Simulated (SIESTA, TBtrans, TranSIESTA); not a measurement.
# Transport through two Pt(111) faces with their outer planes 3.7 Å apart, part 5 of 5

Wanted: T(E) and the current-voltage curve of two Pt(111) faces with their outer planes 3.7 Å apart. The current runs along the third cell vector; the first and last atoms are layers of the leads.

SIESTA 5.4.2, TranSIESTA 5.4.2 and TBtrans 5.4.2; PBE, numerical atomic orbitals (SZP), PseudoDojo norm-conserving files converted to PSML; Green functions with half-infinite leads (the session's first sound run).

So far, transmission at the Fermi level: step 4 (transmission at zero bias) 0.423; step 6 (bias 0.25 V) 0.381; step 8 (bias 0.5 V) 0.391; step 10 (bias 0.75 V) 0.354; step 11 (bias 1 V) 0.317.

## Step 12: Transmission and current under bias, bias 1.25 V

Level of this step: PBE, numerical atomic orbitals (SZP), PseudoDojo norm-conserving files converted to PSML; open system by non-equilibrium Green functions (TBtrans).

The self-consistent run for this step, of the same form as before, is left out; it ended after 29 cycles with 1.9e-4 electron out of balance.

The input, TBT.fdf:

```
TS.Voltage 1.25 eV
%block TBT.k
  18 0 0 0.0
  0 18 0 0.0
  0 0 1 0.0
%endblock TBT.k
%block TBT.Contour.line
  from -1.02 eV to 1.02 eV
  delta 0.04 eV
  method mid-rule
%endblock TBT.Contour.line
TBT.T.Bulk true
TBT.DOS.Gf true
TBT.T.Eig 0
TBT.Elecs.Eta 0.0001 eV
%include DEV.fdf
```

Launch:

```
> OMP_NUM_THREADS=1 mpirun -n 4 tbtrans TBT.fdf > main.tbt1.25.out
```

What it wrote:

```text
[set-up: chosen lines alone; mixer, timer, moment and ruler lines and repeats of a warning are left out throughout]
                           *  WELCOME TO TBtrans  *
reinit: Reading from file TBT.fdf
reinit: System Label: DEV
tbt: Number of transport k-points = 164
tbt: Electronic temperature (reference)             =  300.0000 K
tbt: Voltage                                        =    1.2500 Volts
tbt:           >> Electrodes <<
tbt: >> Left
tbt:   Chemical shift                               =    0.625000 eV
[...]
tbt:   Chemical shift                               =   -0.625000 eV
tbt:   Electronic temperature                       =  300.000000 K
tbt:   Electrode self-energy imaginary Eta          =  0.1000E-03 eV
ts:              >> TBtrans contour <<
 Left principal cell is perfect!
 Right principal cell is perfect!
Region (6): [A]-device
  [ 4 -- 9 ]
  [ 1 -- 3 ]
  [ 4 -- 5 ]
  [ 10 -- 12 ]
  [ 8 -- 9 ]
Region (4): [TRI] device region
tbt: [memory] sum of electrode and sparse: 2.507 MB
tbt: Estimated file size of DEV.TBT.nc: 5.082 MB
[...]
Currents (ensure entire Fermi function window):
Left -> Right, V [V] / I [A]:  1.25000     V / 0.162846E-04 A
Left -> Right, V [V] / P [W]:  1.25000     V / -.110833E-04 W
```

Run time: 21 s. Hardware: 4 MPI ranks of Arm Neoverse V1, shared host; peak memory 0.2 GiB.

One spin; bias 1.25 V. The transmission by energy, zero at the mean Fermi level:

```
energy (eV)  transmission
     -1.000         0.412
     -0.920         0.433
     -0.880         0.446
     -0.800         0.483
     -0.720         0.430
     -0.640         0.442
     -0.600         0.466
     -0.520         0.468
     -0.440         0.417
     -0.360         0.423
     -0.320         0.417
     -0.240         0.358
     -0.160         0.276
     -0.120         0.278
     -0.040         0.293
      0.000         0.300
      0.040         0.324
      0.120         0.305
      0.160         0.309
      0.200         0.324
      0.240         0.319
      0.320         0.313
      0.360         0.301
      0.440         0.280
      0.520         0.278
      0.600         0.284
      0.640         0.275
      0.720         0.261
      0.800         0.257
      0.880         0.263
      0.920         0.262
      1.000         0.259
```

The current is 32.6 μA for both spins, so I/V is 0.336 G0. TBtrans prints one spin, half of that. By hand: Landauer's sum over the window from -0.625 to 0.625 eV: T at five even points is 0.451, 0.403, 0.300, 0.313, 0.278, Simpson's rule gives a mean of 0.350, and I ≈ 77.48 µS × 0.350 × 1.25 V = 33.9 μA, with sharp Fermi edges.

## Step 13: The open system under bias, bias 1.5 V

This step: PBE, numerical atomic orbitals (SZP), PseudoDojo norm-conserving files converted to PSML; open system by non-equilibrium Green functions (TranSIESTA 5.4.2).

The bias moves on to 1.5 V from the last converged density.

The input, DEV.fdf:

```
SystemLabel DEV
NumberOfAtoms 12
NumberOfSpecies 1
%block ChemicalSpeciesLabel
  1 78 Pt
%endblock ChemicalSpeciesLabel
LatticeConstant 1.0 Ang
%block LatticeVectors
  2.807214 0.000000 0.000000
  1.403607 2.431119 0.000000
  0.000000 0.000000 28.912886
%endblock LatticeVectors
AtomicCoordinatesFormat Ang
%block AtomicCoordinatesAndAtomicSpecies
  0.000000 0.000000 1.146040 1
  1.403607 0.810373 3.438121 1
  2.807214 1.620746 5.730201 1
  0.000000 0.000000 8.022282 1
  1.403607 0.810373 10.314363 1
  2.807214 1.620746 12.606443 1
  0.000000 0.000000 16.306443 1
  1.403607 0.810373 18.598524 1
  2.807214 1.620746 20.890604 1
  0.000000 0.000000 23.182685 1
  1.403607 0.810373 25.474765 1
  2.807214 1.620746 27.766846 1
%endblock AtomicCoordinatesAndAtomicSpecies
XC.Functional GGA
XC.Authors PBE
PAO.BasisSize SZP
PAO.EnergyShift 0.01 Ry
PAO.SplitNorm 0.15
Mesh.Cutoff 300 Ry
ElectronicTemperature 300 K
Spin non-polarized
MaxSCFIterations 120
SCF.MustConverge true
SCF.DM.Tolerance 0.002
SCF.H.Tolerance 0.03 eV
TS.SCF.DM.Tolerance 0.0001
TS.SCF.H.Tolerance 3.675e-04 Ry
SCF.Mixer.Method Pulay
SCF.Mixer.Weight 0.05
SCF.Mixer.History 4
WriteMullikenPop 1
%block kgrid.MonkhorstPack
  10 0 0 0.0
  0 10 0 0.0
  0 0 2 0.0
%endblock kgrid.MonkhorstPack
%block TS.Elecs
  Left
  Right
%endblock TS.Elecs
%block TS.Elec.Left
  HS ELEC.TSHS
  DM-init bulk
  chemical-potential Left
  semi-inf-direction -A3
  electrode-position 1
  bulk true
  Eta 0.0001 eV
  Out-of-core true
  tbt.Out-of-core false
%endblock TS.Elec.Left
%block TS.Elec.Right
  HS ELEC.TSHS
  DM-init bulk
  chemical-potential Right
  semi-inf-direction +A3
  electrode-position end -1
  bulk true
  Eta 0.0001 eV
  Out-of-core true
  tbt.Out-of-core false
%endblock TS.Elec.Right
%block TS.ChemPots
  Left
  Right
%endblock TS.ChemPots
%block TS.ChemPot.Left
  mu V/2
  contour.eq
    begin
      C-Left
      T-Left
    end
%endblock TS.ChemPot.Left
%block TS.Contour.C-Left
  part circle
  from -120.0 eV + V/2 to -10 kT + V/2
  points 40
  method g-legendre
%endblock TS.Contour.C-Left
%block TS.Contour.T-Left
  part tail
  from prev to inf
  points 10
  method g-fermi
%endblock TS.Contour.T-Left
%block TS.ChemPot.Right
  mu -V/2
  contour.eq
    begin
      C-Right
      T-Right
    end
%endblock TS.ChemPot.Right
%block TS.Contour.C-Right
  part circle
  from -120.0 eV - V/2 to -10 kT - V/2
  points 40
  method g-legendre
%endblock TS.Contour.C-Right
%block TS.Contour.T-Right
  part tail
  from prev to inf
  points 10
  method g-fermi
%endblock TS.Contour.T-Right
TS.Elecs.Neglect.Principal true
TS.Contours.Eq.Pole 2.5 eV
%block TS.Contours.nEq
  neq
%endblock TS.Contours.nEq
%block TS.Contour.nEq.neq
  part line
  from -|V|/2 - 5 kT to |V|/2 + 5 kT
  delta 0.02 eV
  method mid-rule
%endblock TS.Contour.nEq.neq
Diag.ParallelOverK true
SaveElectrostaticPotential true
DM.UseSaveDM true
SolutionMethod transiesta
TS.Voltage 1.5 eV
TS.SCF.dQ.Converge false
TS.Contours.nEq.Eta 0.005 eV
```

Launch:

```
> OMP_NUM_THREADS=1 mpirun -n 4 siesta DEV.fdf > main.scf1.5.out
```

What it wrote:

```text
[...]
initatomlists: Number of atoms, orbitals, and projectors:     12   156   384
siesta: k-grid: Number of k-points = 116
ts: Voltage                                         =    1.5000 Volts
Attempting to read DM, EDM from TSDE file... Succeeded...
InitMesh: MESH = 30 x 30 x 320 = 288000
[...]
iscf     Eharris(eV)        E_KS(eV)     FreeEng(eV)     dDmax    Ef(eV) dHmax(eV)
[...]
ts-scf:   32   -49968.725072   -49968.725931   -49968.725931  0.000055 -3.434565  0.006458
ts-q:   107.445    53.440     0.561    53.440     0.554  0.881E-04
[...]
ts-scf:   34   -49968.724965   -49968.725422   -49968.725422  0.000065 -3.434565  0.024636
ts-q:   107.445    53.440     0.561    53.440     0.554  0.159E-03
ts-scf:   35   -49968.726999   -49968.726435   -49968.726435  0.000064 -3.434565  0.004207
[...]
SCF Convergence by DM+H criterion
max |DM_out - DM_in|         :     0.0000638862
max |H_out - H_in|      (eV) :     0.0042068756
     Q(TS) - Q(dev)          :     0.0001588997
SCF cycle converged after 35 iterations
Total charge                  [Q]  :    216.00016
Excess charge                [dQ]  :  1.58900E-04
siesta:         Total =  -42625.466537
siesta:         Fermi =      -3.434565
Job completed
```

The job ended after 2.7 min (4 MPI ranks; peak memory 0.75 GiB).

Electrostatic, planar mean. Potential energy less that at 0 V, bias 1.5 V against z:

z (Å), potential energy less that at 0 V, bias 1.5 V (eV) and a bar from the least value:
```
        0      0.750 ##############################
        1      0.750 ##############################
        2      0.750 ##############################
        3      0.750 ##############################
        4      0.749 ##############################
        5      0.749 ##############################
        6      0.748 ##############################
        7      0.706 #############################
        8      0.648 ############################
        9      0.586 ###########################
       10      0.648 ############################
       11      0.570 ##########################
       12      0.503 #########################
       13      0.470 ########################
       14      0.177 ###################
       15     -0.342 ########
       16     -0.650 ##
       17     -0.656 ##
       18     -0.666 ##
       19     -0.688 #
       20     -0.644 ##
       21     -0.709 #
       22     -0.735 
       23     -0.758 
       24     -0.754 
       25     -0.754 
       26     -0.754 
       27     -0.754 
       28     -0.755
```

The open region is not held to a fixed charge; it ends 1.6e-4 electron over neutrality, which is small. Between means over 1.5 Å inside either lead (below z = 12.6 and above 16.3 Å) the potential energy changes by 78.4 % of the bias.

## Step 14: Transmission and current under bias, bias 1.5 V

This step: PBE, numerical atomic orbitals (SZP), PseudoDojo norm-conserving files converted to PSML; open system by non-equilibrium Green functions (TBtrans 5.4.2).

Changes to TBT.fdf since step 12:

```diff
@@ -1,2 +1,2 @@
-TS.Voltage 1.25 eV
+TS.Voltage 1.5 eV
 %block TBT.k
```

Launch:

```
> OMP_NUM_THREADS=1 mpirun -n 4 tbtrans TBT.fdf > main.tbt1.5.out
```

What it wrote:

```text
[set-up: chosen lines alone; mixer, timer, moment and ruler lines and repeats of a warning are left out throughout]
                           *  WELCOME TO TBtrans  *
reinit: Reading from file TBT.fdf
reinit: System Label: DEV
tbt: Number of transport k-points = 164
tbt: Electronic temperature (reference)             =  300.0000 K
tbt: Voltage                                        =    1.5000 Volts
tbt:           >> Electrodes <<
tbt: >> Left
tbt:   Chemical shift                               =    0.750000 eV
[...]
tbt:   Chemical shift                               =   -0.750000 eV
tbt:   Electronic temperature                       =  300.000000 K
tbt:   Electrode self-energy imaginary Eta          =  0.1000E-03 eV
ts:              >> TBtrans contour <<
 Left principal cell is perfect!
 Right principal cell is perfect!
Region (6): [A]-device
  [ 4 -- 9 ]
  [ 1 -- 3 ]
  [ 4 -- 5 ]
  [ 10 -- 12 ]
  [ 8 -- 9 ]
Region (4): [TRI] device region
tbt: [memory] sum of electrode and sparse: 2.507 MB
tbt: Estimated file size of DEV.TBT.nc: 5.082 MB
[...]
Currents (ensure entire Fermi function window):
Left -> Right, V [V] / I [A]:  1.50000     V / 0.194478E-04 A
Left -> Right, V [V] / P [W]:  1.50000     V / -.155507E-04 W
```

The job ended after 21 s (4 MPI ranks; peak memory 0.21 GiB).

One spin; bias 1.5 V. Table of transmission by energy, zero at the mean Fermi level:

```
energy (eV)  transmission
     -1.000         0.449
     -0.920         0.454
     -0.800         0.426
     -0.720         0.436
     -0.680         0.457
     -0.600         0.408
     -0.520         0.378
     -0.440         0.395
     -0.360         0.366
     -0.320         0.332
     -0.280         0.354
     -0.240         0.312
     -0.160         0.345
     -0.040         0.281
      0.000         0.283
      0.040         0.299
      0.160         0.307
      0.240         0.309
      0.320         0.312
      0.440         0.331
      0.520         0.309
      0.600         0.296
      0.720         0.289
      0.800         0.272
      0.920         0.259
      1.000         0.262
```

The current is 38.9 μA for both spins, so I/V is 0.335 G0. TBtrans prints one spin, half of that.

## Step 15: The series together

The series side by side:

```
bias (V)  current (A, both spins)
    0.25                  7.76e-6
     0.5                  1.46e-5
    0.75                  2.01e-5
       1                  2.63e-5
    1.25                  3.26e-5
     1.5                  3.89e-5
```

The runs together. The transmission by energy, zero at the mean Fermi level:

```
energy (eV)   0.25    0.5   0.75      1   1.25    1.5
     -1.000  0.453  0.390  0.355  0.406  0.412  0.449
     -0.920  0.516  0.403  0.419  0.447  0.433  0.454
     -0.840  0.495  0.419  0.473  0.441  0.446  0.425
     -0.760  0.492  0.524  0.465  0.490  0.445  0.408
     -0.680  0.525  0.538  0.505  0.493  0.457  0.457
     -0.600  0.476  0.526  0.534  0.456  0.466  0.408
     -0.520  0.491  0.499  0.501  0.478  0.468  0.378
     -0.440  0.548  0.472  0.461  0.503  0.417  0.395
     -0.400  0.571  0.462  0.427  0.479  0.422  0.342
     -0.360  0.566  0.469  0.413  0.411  0.423  0.366
     -0.280  0.552  0.464  0.412  0.362  0.343  0.354
     -0.200  0.482  0.481  0.400  0.339  0.299  0.335
     -0.120  0.472  0.438  0.393  0.333  0.278  0.334
     -0.040  0.471  0.392  0.345  0.320  0.293  0.281
      0.000  0.381  0.391  0.354  0.317  0.300  0.283
      0.040  0.355  0.374  0.349  0.310  0.324  0.299
      0.120  0.329  0.300  0.313  0.320  0.305  0.326
      0.200  0.324  0.273  0.300  0.318  0.324  0.304
      0.280  0.276  0.266  0.268  0.299  0.316  0.309
      0.360  0.258  0.261  0.267  0.277  0.301  0.317
      0.440  0.266  0.254  0.263  0.268  0.280  0.331
      0.520  0.270  0.262  0.256  0.251  0.278  0.309
      0.600  0.272  0.268  0.253  0.254  0.284  0.296
      0.680  0.273  0.269  0.254  0.247  0.271  0.286
      0.760  0.276  0.262  0.256  0.257  0.257  0.271
      0.840  0.275  0.259  0.257  0.256  0.259  0.262
      0.920  0.262  0.261  0.257  0.257  0.262  0.259
      1.000  0.266  0.262  0.261  0.257  0.259  0.262
```

## Step 16: Current against voltage

This step: PBE, numerical atomic orbitals (SZP), PseudoDojo norm-conserving files converted to PSML; open system by non-equilibrium Green functions (SIESTA post-processed).

The currents of all voltages are gathered, beside the estimate that a fixed zero-bias T(E) would give.

Current through one cell, both spins against bias:

```
bias (V)  self-consistent (μA)  from the zero-bias transmission (μA)
   0.000                     0                                     0
   0.250                  7.76                                  8.30
   0.500                  14.6                                  16.6
   0.750                  20.1                                  24.9
   1.000                  26.3                                  33.4
   1.250                  32.6                                  41.4
   1.500                  38.9                                  48.9
```

## Step 17: The electrode run with other settings

This step: PBE, numerical atomic orbitals (SZP), PseudoDojo norm-conserving files converted to PSML; periodic bulk run (SIESTA 5.4.2).

System of this step: principal layer of the lead. The cell holds 3 atoms: 3 Pt. Its edges and angles: a = 2.807 Å, b = 2.807 Å, c = 6.876 Å, α = 90.0°, β = 90.0°, γ = 60.0°. The structure's axis is c.

The input, ELEC.fdf:

```
SystemLabel ELEC
NumberOfAtoms 3
NumberOfSpecies 1
%block ChemicalSpeciesLabel
  1 78 Pt
%endblock ChemicalSpeciesLabel
LatticeConstant 1.0 Ang
%block LatticeVectors
  2.807214 0.000000 0.000000
  1.403607 2.431119 0.000000
  0.000000 0.000000 6.876242
%endblock LatticeVectors
AtomicCoordinatesFormat Ang
%block AtomicCoordinatesAndAtomicSpecies
  0.000000 0.000000 1.146040 1
  1.403607 0.810373 3.438121 1
  2.807214 1.620746 5.730201 1
%endblock AtomicCoordinatesAndAtomicSpecies
XC.Functional GGA
XC.Authors PBE
PAO.BasisSize SZP
PAO.EnergyShift 0.01 Ry
PAO.SplitNorm 0.15
Mesh.Cutoff 300 Ry
ElectronicTemperature 300 K
Spin non-polarized
MaxSCFIterations 6
SCF.MustConverge true
SCF.DM.Tolerance 0.0001
SCF.H.Tolerance 0.001 eV
SCF.Mixer.Method Pulay
SCF.Mixer.Weight 0.05
SCF.Mixer.History 10
WriteMullikenPop 1
%block kgrid.MonkhorstPack
  10 0 0 0.0
  0 10 0 0.0
  0 0 14 0.0
%endblock kgrid.MonkhorstPack
Diag.ParallelOverK true
TS.HS.Save true
TS.DE.Save true
```

Launch:

```
> OMP_NUM_THREADS=1 mpirun -n 4 siesta ELEC.fdf > main.v0.lead.out
```

What it wrote:

```text
[set-up: chosen lines alone; mixer, timer, moment and ruler lines and repeats of a warning are left out throughout]
                           *  WELCOME TO SIESTA  *
reinit: Reading from file ELEC.fdf
reinit: System Label: ELEC
Semicore shell(s) with  8 electrons included in the valence for Pt
%block PAO.Basis                 # Define Basis set
# WARNING: This information might be incomplete!
Pt                    5                    # Species label, number of l-shells
 n=5   0   1                         # n, l, Nzeta
   2.496
   1.000
 n=6   0   1                         # n, l, Nzeta
   6.393
   1.000
 n=5   1   1                         # n, l, Nzeta
   2.949
   1.000
 n=6   1   1                         # n, l, Nzeta
   6.393
   1.000
 n=5   2   1                         # n, l, Nzeta
   4.859
   1.000
%endblock PAO.Basis
siesta: System type = bulk
initatomlists: Number of atoms, orbitals, and projectors:      3    39    96
redata: Spin configuration                          = none
redata: Mesh Cutoff                                 =   300.0000 Ry
redata: Max. number of SCF Iter                     =        6
Total number of electrons:    54.000000
siesta: k-grid: Number of k-points = 760
Attempting to read DM from file... Failed...
InitMesh: MESH = 30 x 30 x 72 = 64800
InitMesh: Mesh cutoff (required, used) =   300.000   303.015 Ry
[...]
iscf     Eharris(eV)        E_KS(eV)     FreeEng(eV)     dDmax    Ef(eV) dHmax(eV)
   scf:    1   -10649.512609   -10653.732467   -10653.743626  0.682287  0.472150  7.752302
   scf:    2   -10654.677720   -10654.208770   -10654.219962  0.016413  0.261509  7.142859
   scf:    3   -10658.479419   -10656.929333   -10656.941685  0.148883 -2.197021  0.210497
   scf:    4   -10656.916820   -10656.928108   -10656.940147  0.013202 -1.997796  0.417537
   scf:    5   -10656.939687   -10656.935091   -10656.947291  0.008039 -2.130666  0.042750
   scf:    6   -10656.933744   -10656.934490   -10656.946646  0.001636 -2.102834  0.122821
SCF_NOT_CONV: SCF did not converge in maximum number of steps (required).
[...]
Stopping Program from Node:    0
```

It took 4.3 s on 4 MPI ranks; peak memory 0.63 GiB.

The run stopped without converging, so none of its numbers is a property of the system.

The fault put into the input: too few SCF iterations (maxiter = 6).

The cap ended the cycle before it had settled; a higher cap mends it.

## Step 18: Summary of results

```json
{"conductance, first run": "0.430 G₀", "current at 1.5 V, first run": "38.9 μA"}
```

What this shows: The junction conducts 0.430 G0 at zero bias and carries 38.9 μA at 1.5 V. The junction passes 25 % of what the lead's channels allow. At 1.5 V the self-consistent current is 0.80 times what the zero-bias transmission gives. At 1.5 V, 78 % of the bias drops between the leads' faces. The geometry stands as built, unrelaxed. The transverse mesh and the energy step were not refined, so the conductance is not shown to be converged. TranSIESTA warns that the electrodes have fewer than the 20 k-points along the current that it recommends. Spin-orbit coupling is left out. Of the session's 17 records, 2 are not shown: repeated electrode runs and relaxations, cycles of the same form as earlier ones, some side tests of settings, or summaries that rest on unsound runs.

[Logs are printed without paths, hosts, clocks, repeated set-up lines and the standing remarks that a program may print on its own settings, such as how far it seeks lower states.]

[Hosts, paths, dates, database ids (printed as entryN), source tags and the programs' standing remarks are cut or masked in the printed files.]

[The hand estimate by Mott's formula is printed only where it lies within 25 % of the full integral.]
